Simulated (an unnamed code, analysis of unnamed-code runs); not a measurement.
**Migration in MgAl2C2 (P-3m1): Mg_i by the interstitialcy path, charge 0**

Wanted: path and barrier of a jump of Mg in MgAl2C2 (P-3m1) at charge 0. The case: Mg_i by the interstitialcy path, in a cell of 90 host atoms with 1 Mg put in.

Method: plane-wave PAW DFT, PBEsol; nudged elastic band between two relaxed defect structures, in the unnamed code.

## Step 1: The structure

The cell holds 91 atoms: 19 Mg, 36 Al and 36 C. Cell: a = 10.127 Å, b = 10.127 Å, c = 11.549 Å, α = 90.0°, β = 90.0°, γ = 120.0°. It derives from MgAl2C2 (space group P-3m1). Nearest the centre at fractional (0.667, 0.667, 0.125): Mg91 at 1.44 Å, Mg81 at 1.44 Å, C84 at 1.95 Å, C74 at 1.95 Å, C44 at 1.95 Å, Al82 at 2.03 Å, Al52 at 2.03 Å, Al42 at 2.03 Å.

The cell's shortest repeat is 10.1 Å.

## Step 2: Relaxation of the start point, charge 0

A barrier is counted from a minimum, so both ends are relaxed first. Small random displacements break the symmetry of the ideal sites, so that the defect can distort if it gains by it.

Input file q0.start/input.yaml:

```yaml
crystal:
  lattice:
    - [10.12681007, 0.0, 0.0]
    - [-5.06340503, 8.77007478, 0.0]
    - [0.0, 0.0, 11.54914866]
  atoms:
    - { symbol: Mg, position: [0.0, 0.0, 0.0] }
    - { symbol: Al, position: [0.22222222, 0.11111111, 0.17500094] }
[... 1 atom line left out ...]
    - { symbol: C, position: [0.11111111, 0.22222222, 0.13465961] }
[... 7 atom lines left out ...]
    - { symbol: Al, position: [0.22222222, 0.44444444, 0.17500094] }
[... 1 atom line left out ...]
    - { symbol: C, position: [0.11111111, 0.55555556, 0.13465961] }
    - { symbol: C, position: [0.22222222, 0.44444444, 0.36534039] }
[... 4 atom lines left out ...]
    - { symbol: C, position: [0.22222222, 0.44444444, 0.86534039] }
    - { symbol: Mg, position: [0.0, 0.66666667, 0.0] }
[... 1 atom line left out ...]
    - { symbol: Al, position: [0.11111111, 0.88888889, 0.32499906] }
    - { symbol: C, position: [0.11111111, 0.88888889, 0.13465961] }
[... 8 atom lines left out ...]
    - { symbol: Al, position: [0.44444444, 0.22222222, 0.32499906] }
    - { symbol: C, position: [0.44444444, 0.22222222, 0.13465961] }
[... 6 atom lines left out ...]
    - { symbol: Mg, position: [0.33333333, 0.33333333, 0.0] }
    - { symbol: Al, position: [0.55555556, 0.44444444, 0.17500094] }
    - { symbol: Al, position: [0.44444444, 0.55555556, 0.32499906] }
    - { symbol: C, position: [0.44444444, 0.55555556, 0.13465961] }
    - { symbol: C, position: [0.55555556, 0.44444444, 0.36534039] }
[... 2 atom lines left out ...]
    - { symbol: Al, position: [0.44444444, 0.55555556, 0.82499906] }
[... 1 atom line left out ...]
    - { symbol: C, position: [0.55555556, 0.44444444, 0.86534039] }
    - { symbol: Mg, position: [0.33333333, 0.66666667, 0.0] }
    - { symbol: Al, position: [0.55555556, 0.77777778, 0.17500094] }
    - { symbol: Al, position: [0.44444444, 0.88888889, 0.32499906] }
    - { symbol: C, position: [0.44444444, 0.88888889, 0.13465961] }
    - { symbol: C, position: [0.55555556, 0.77777778, 0.36534039] }
[... 4 atom lines left out ...]
    - { symbol: C, position: [0.55555556, 0.77777778, 0.86534039] }
    - { symbol: Mg, position: [0.66666667, 0.0, 0.0] }
    - { symbol: Al, position: [0.88888889, 0.11111111, 0.17500094] }
[... 1 atom line left out ...]
    - { symbol: C, position: [0.77777778, 0.22222222, 0.13465961] }
    - { symbol: C, position: [0.88888889, 0.11111111, 0.36534039] }
[... 4 atom lines left out ...]
    - { symbol: C, position: [0.88888889, 0.11111111, 0.86534039] }
    - { symbol: Mg, position: [0.66666667, 0.33333333, 0.0] }
    - { symbol: Al, position: [0.88888889, 0.44444444, 0.17500094] }
    - { symbol: Al, position: [0.77777778, 0.55555556, 0.32499906] }
    - { symbol: C, position: [0.77777778, 0.55555556, 0.13465961] }
    - { symbol: C, position: [0.88888889, 0.44444444, 0.36534039] }
[... 2 atom lines left out ...]
    - { symbol: Al, position: [0.77777778, 0.55555556, 0.82499906] }
[... 1 atom line left out ...]
    - { symbol: C, position: [0.88888889, 0.44444444, 0.86534039] }
    - { symbol: Mg, position: [0.66666667, 0.66666667, 0.0] }
    - { symbol: Al, position: [0.88888889, 0.77777778, 0.17500094] }
    - { symbol: Al, position: [0.77777778, 0.88888889, 0.32499906] }
    - { symbol: C, position: [0.77777778, 0.88888889, 0.13465961] }
    - { symbol: C, position: [0.88888889, 0.77777778, 0.36534039] }
    - { symbol: Mg, position: [0.66666667, 0.66666667, 0.5] }
[... 1 atom line left out ...]
    - { symbol: Al, position: [0.77777778, 0.88888889, 0.82499906] }
[... 1 atom line left out ...]
    - { symbol: C, position: [0.88888889, 0.77777778, 0.86534039] }
    - { symbol: Mg, position: [0.666667, 0.666667, 0.25] }
basis:
  ecutwfc: 420
  xc_grid: 2
hamiltonian:
  xc: pbesol
kpoints:
  mp_grid: { grid: [1, 1, 1], shift: [0.25, 0.25, 0.25] }
scf:
  occupations: { method: fixed }
  max_iter: 100
output:
  forces: true
relax:
  f_tol: 0.02
  max_steps: 70
  random_displacement: { amplitude: 0.03, seed: 6916 }
```

On the command line:

```console
dft run input.yaml --threads 32 --pin off --max-ram 131891MiB --backend cuda --events-out ev --progress --plain --runs-dir out
```

What it wrote:

```text
[...]
Engine: dft, aarch64-unknown-linux-gnu
[...]
Pseudopotential: Mg, paw, valence charge 10, recommended cutoff 420 eV (normal), Mg.paw
Pseudopotential: Al, paw, valence charge 3, recommended cutoff 420 eV (normal), Al.paw
Pseudopotential: C, paw, valence charge 4, recommended cutoff 420 eV (normal), C.paw
Functional definition: PBEsol
[...]
Crystal: 91 atoms, lattice volume = 1025.713 Å³
Basis set: ecut = 420 eV, 20007 PW (Γ), exchange–correlation on 144×144×160 points (8 copies of the dense FFT grid, shifted against one another)
Bands: 312, of which v1, the nominal top of the filled ones, is band 221 counted from 1 (220 counted from 0)
[...]
k-points: 1
[...]
SCF iter   3: F=—  HF=-64091.747964 eV  |F-HF|=—  |Δ(HF+E_count)|=   2.59e-2  Δρ=1.22e-3  dr2=1.37e-2  ethr=2.60e-5  ⟨swp⟩=2.0  Hψ=372  notcnv=0  defer=64
automatic band count: iteration 3 solves 287 bands in place of 312: the levels show a gap, and the empty bands left out lie too high to hold charge; the band table lists the bands solved (type scf.n_e [...]
[...]
SCF 1 converged in 6 iterations: F = -64091.744863 eV  dr2 = 6.89e-6
[...]
relax step   1: F+E_penalty+E_count = -64091.74486313 eV  Δ(F+E_penalty+E_count) = +0.000e0 eV  max|allowed force component| = 5.337e0 eV/Å  Δτ_max = 0.0000 Å  (6 SCF iters, dr2 threshold 1.00e-5 eV,  [...]
[...]
automatic band count: iteration 1 solves 287 bands in place of 312: the levels show a gap, and the empty bands left out lie too high to hold charge; the band table lists the bands solved (type scf.n_e [...]
[...]
SCF 7 converged in 5 iterations: F = -64095.676265 eV  dr2 = 1.38e-8
relax step   7: F+E_penalty+E_count = -64095.67626494 eV  Δ(F+E_penalty+E_count) = -3.532e-4 eV  max|allowed force component| = 8.228e-3 eV/Å  Δτ_max = 0.0020 Å  (5 SCF iters, accepted)
SCF converged after 5 iterations
[...]
```

Wall time 4.5 s (1 × NVIDIA GB200 with 32 threads of Arm Neoverse V2, shared host); peak memory 1.4 GiB; 19 s of CPU time.

Relaxation path:

| step | energy less that of the first step (eV) | largest force component (eV/Å) |
| --- | --- | --- |
| 1 | 0.0000 | 5.3373 |
| 3 | -3.3321 | 0.8052 |
| 5 | -3.9248 | 0.1216 |
| 7 | -3.9314 | 0.0082 |

The atoms that moved most (Å, from the sites as typed, ahead of the random displacement):

| atom | dx | dy | dz | length |
| --- | --- | --- | --- | --- |
| Al42 | -0.001 | -0.186 | -0.098 | 0.210 |
| Al83 | 0.001 | 0.185 | 0.098 | 0.210 |
| Al82 | 0.160 | 0.088 | -0.098 | 0.207 |
| Al43 | -0.159 | -0.088 | 0.099 | 0.207 |
| Al52 | -0.160 | 0.086 | -0.092 | 0.204 |
| Al73 | 0.160 | -0.086 | 0.093 | 0.204 |
| C34 | 0.002 | -0.089 | -0.056 | 0.105 |
| C65 | -0.002 | 0.089 | 0.056 | 0.105 |

Neighbours of Mg91 at the end:

| atom | distance (Å) |
| --- | --- |
| C84 | 2.295 |
| C45 | 2.296 |
| C44 | 2.298 |
| C85 | 2.299 |
| C74 | 2.307 |
| C55 | 2.307 |
| Al52 | 2.336 |
| Al73 | 2.336 |
| Al82 | 2.339 |
| Al43 | 2.340 |
| Al42 | 2.342 |
| Al83 | 2.342 |

Read from the output:

```yaml
free_energy: -64095.6763 eV
r_m_s_move_of_the_farther_half_of_the_atoms: 0.03277 Å
largest_move_from_the_ideal_geometry_of_this_structure_a_common_shift_of_the_far_atoms_taken_out: 0.2099 Å
```

The relaxation gained 3.931 eV and ended with a largest force component of 0.0082 eV/Å.

## Step 3: Relaxation of the end point, charge 0

The end point is relaxed in the same cell and settings, so that the two energies compare. Atoms more than 3.2 Å from the middle of the hop start where the first relaxation left them, the nearer ones on or close to their ideal places, with small random displacements.

Input file q0.end/input.yaml:

```yaml
crystal:
  lattice:
    - [10.12681007, 0.0, 0.0]
    - [-5.06340503, 8.77007478, 0.0]
    - [0.0, 0.0, 11.54914866]
  atoms:
    - { symbol: Mg, position: [0.00427414, 0.00598302, -0.00569902] }
    - { symbol: Al, position: [0.22201719, 0.11068206, 0.17478746] }
[... 39 atom lines left out ...]
    - { symbol: Al, position: [0.55555556, 0.44444444, 0.17500094] }
    - { symbol: Al, position: [0.44444444, 0.55555556, 0.32499906] }
    - { symbol: C, position: [0.44444444, 0.55555556, 0.13465961] }
    - { symbol: C, position: [0.55785208, 0.44961615, 0.3603958] }
[... 6 atom lines left out ...]
    - { symbol: Al, position: [0.55555556, 0.77777778, 0.17500094] }
[... 20 atom lines left out ...]
    - { symbol: Al, position: [0.77777778, 0.55555556, 0.32499906] }
    - { symbol: C, position: [0.77777778, 0.55555556, 0.13465961] }
[... 7 atom lines left out ...]
    - { symbol: Al, position: [0.88888889, 0.77777778, 0.17500094] }
    - { symbol: Al, position: [0.77777778, 0.88888889, 0.32499906] }
    - { symbol: C, position: [0.77777778, 0.88888889, 0.13465961] }
    - { symbol: C, position: [0.88451809, 0.77611565, 0.35996872] }
[... 5 atom lines left out ...]
    - { symbol: Mg, position: [0.666667, 0.666667, 0.0] }
basis:
  ecutwfc: 420
  xc_grid: 2
hamiltonian:
  xc: pbesol
kpoints:
  mp_grid: { grid: [1, 1, 1], shift: [0.25, 0.25, 0.25] }
scf:
  occupations: { method: fixed }
  max_iter: 100
output:
  forces: true
relax:
  f_tol: 0.02
  max_steps: 70
  random_displacement: { amplitude: 0.01, seed: 6916 }
```

What it wrote:

```text
[...]
Crystal: 91 atoms, lattice volume = 1025.713 Å³
Basis set: ecut = 420 eV, 20007 PW (Γ), exchange–correlation on 144×144×160 points (8 copies of the dense FFT grid, shifted against one another)
Bands: 312, of which v1, the nominal top of the filled ones, is band 221 counted from 1 (220 counted from 0)
[...]
k-points: 1
[...]
SCF iter   3: F=—  HF=-64090.952322 eV  |F-HF|=—  |Δ(HF+E_count)|=   2.76e-2  Δρ=1.22e-3  dr2=1.39e-2  ethr=2.80e-5  ⟨swp⟩=2.0  Hψ=372  notcnv=0  defer=64
[...]
SCF 1 converged in 6 iterations: F = -64090.949092 eV  dr2 = 4.29e-6
[...]
relax step   1: F+E_penalty+E_count = -64090.94909249 eV  Δ(F+E_penalty+E_count) = +0.000e0 eV  max|allowed force component| = 4.965e0 eV/Å  Δτ_max = 0.0000 Å  (6 SCF iters, dr2 threshold 1.00e-5 eV,  [...]
[...]
SCF 6 converged in 6 iterations: F = -64095.676113 eV  dr2 = 8.50e-9
relax step   6: F+E_penalty+E_count = -64095.67611254 eV  Δ(F+E_penalty+E_count) = -9.516e-4 eV  max|allowed force component| = 1.240e-2 eV/Å  Δτ_max = 0.0032 Å  (6 SCF iters, accepted)
SCF converged after 6 iterations
[...]
```

Run time: 5.9 s. Hardware: 1 × NVIDIA GB200 with 32 threads; peak memory 1.4 GiB; 18 s of CPU time.

Step by step:

| step | energy less that of the first step (eV) | largest force component (eV/Å) |
| --- | --- | --- |
| 1 | 0.0000 | 4.9648 |
| 3 | -4.6201 | 0.5109 |
| 5 | -4.7261 | 0.0325 |
| 6 | -4.7270 | 0.0124 |

The atoms that moved most (Å, from the sites as typed, ahead of the random displacement):

| atom | dx | dy | dz | length |
| --- | --- | --- | --- | --- |
| Al87 | 0.161 | 0.090 | -0.102 | 0.210 |
| Al48 | -0.161 | -0.089 | 0.100 | 0.210 |
| Al47 | -0.001 | -0.183 | -0.102 | 0.210 |
| Al88 | 0.001 | 0.184 | 0.099 | 0.209 |
| Al78 | 0.159 | -0.089 | 0.098 | 0.207 |
| Al57 | -0.158 | 0.089 | -0.099 | 0.207 |
| Mg46 | -0.029 | 0.012 | -0.117 | 0.122 |
| Mg51 | 0.000 | 0.031 | 0.117 | 0.121 |

Neighbours of Mg91 at the end:

| atom | distance (Å) |
| --- | --- |
| C84 | 2.457 |
| C44 | 2.459 |
| C74 | 2.465 |
| C50 | 2.514 |
| C90 | 2.523 |
| C60 | 2.527 |
| Al82 | 2.783 |
| Al52 | 2.785 |
| Al42 | 2.787 |

Read from the output:

```
free energy                                                                                       : -64095.6761 eV
r.m.s. move of the farther half of the atoms                                                      : 0.06978 Å
largest move from the ideal geometry of this structure, a common shift of the far atoms taken out : 0.2175 Å
```

The relaxation gained 4.727 eV and ended with a largest force component of 0.012 eV/Å. The end lies within 1 meV of the start.

(Part 1 of 2 ends here.)

[Logs are printed without paths, hosts, clocks, repeated set-up lines and the standing remarks that a program may print on its own settings, such as how far it seeks lower states.]

[Hosts, paths, dates, database ids (printed as entryN), source tags and the programs' standing remarks are cut or masked in the printed files.]
